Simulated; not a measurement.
```
Sc (model cell, started as body-centred cubic): from the cell to its phonons
1.0
    -1.78297    1.78297    1.78297
     1.78297   -1.78297    1.78297
     1.78297    1.78297   -1.78297
Sc
1
Direct
  0.00000 0.00000 0.00000
# method: DFT LDA, scalar-relativistic, plane waves, PAW; PAW set soft_1
# program: unnamed code
# settings of one run: cutoff 420 eV, 16×16×16 k-mesh, 4×4×4 q-mesh, Methfessel-Paxton occupations, smearing width 0.2 eV, PAW set soft 1
# cost: 3 runs, 82 s in all on 4 threads of Intel Xeon Platinum 8375C at 2.90GHz (Ice Lake), shared host (the runs of this entry)
# notes: This is not the structure that Sc takes at ambient pressure and room temperature (hexagonal, No. 194); it is a model or a phase of other conditions. The program’s warnings: vibrations at or below zero. With no gap, or one that is small against the smearing, the frequencies hang on the k mesh and the smearing, most of all near Kohn anomalies. The PAW files were made for PBE and serve the other functionals too. The starting cell was built on a prototype and not taken from a measurement, so the phase need not exist. These are harmonic frequencies at zero temperature: anharmonic shifts, linewidths and thermal expansion are left out.
# space group after relaxation (within 0.01 Å): Im-3m
# volume per atom: 22.7 Å³
# electronic character: no gap on this mesh
# lowest mode on the q mesh (acoustic modes at Γ apart): -106 cm⁻¹
# highest frequency on the path or at a solved wavevector: 222 cm⁻¹
# imaginary modes on the 4×4×4 q mesh: yes
```

[Logs are printed without paths, hosts, clocks, repeated set-up lines and the standing remarks that a program may print on its own settings, such as how far it seeks lower states.]

[Hosts, paths, dates, database ids (printed as entryN), source tags and the programs' standing remarks are cut or masked in the printed files.]
